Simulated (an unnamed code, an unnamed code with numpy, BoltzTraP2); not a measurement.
Entries from a set of simulations; values are calculated unless marked as measured.

```
! title: What limits the mobility in KLuS2 (invented, CuAu-ordered zincblende type)
! method: DFT PBEsol, scalar-relativistic, plane waves, PAW
! program: the unnamed code and the unnamed code with numpy post-processing
! settings of one run: cutoff 420 eV, 6×6×4 k-mesh, fixed occupations
! cost: 3 runs, 3.3 min in all on 2 threads of Intel Xeon Platinum 8488C (Sapphire Rapids), shared host (the runs of this entry)
! notes: The structure was built from a prototype and need not be the compound’s stable phase. The continuum model cannot tell whether a carrier traps itself on a few atoms, as holes do in many halides and oxides. Two models stand side by side: the polaron model dresses the carrier and counts polar modes alone, while the relaxation-time model keeps the bare mass and adds acoustic and impurity scattering, so their mobilities need not agree. Hellwarth’s formula also reads low where kT is well under the phonon energy, by about 3kT/2ħω. These are closed-form models on parabolic, isotropic bands, good for trends. [rest of the remark cut]
! electron polaron: α = 1.4, binding 52.8 meV, Hellwarth mobility (polar modes) 45.1 cm²/Vs at 300 K
! hole polaron: α = 4.43, binding 176 meV, Hellwarth mobility (polar modes) 0.918 cm²/Vs at 300 K
! electron mobility, model, 300 K, 1e17 cm⁻³: 65.4 cm²/Vs
CELL_PARAMETERS angstrom
4.16885 0.00000 0.00000
0.00000 4.16885 0.00000
0.00000 0.00000 7.34669
ATOMIC_POSITIONS crystal
K 0.00000 0.00000 0.00000
Lu 0.50000 0.50000 0.50000
S 0.00000 0.50000 0.30348
S 0.50000 0.00000 0.69652
```

[Launcher and loader lines and one remark on files are left out of these logs.]

[Logs are printed without paths, hosts, clocks, repeated set-up lines and the standing remarks that a program may print on its own settings, such as how far it seeks lower states.]

[Hosts, paths, dates, database ids (printed as entryN), source tags and the programs' standing remarks are cut or masked in the printed files.]
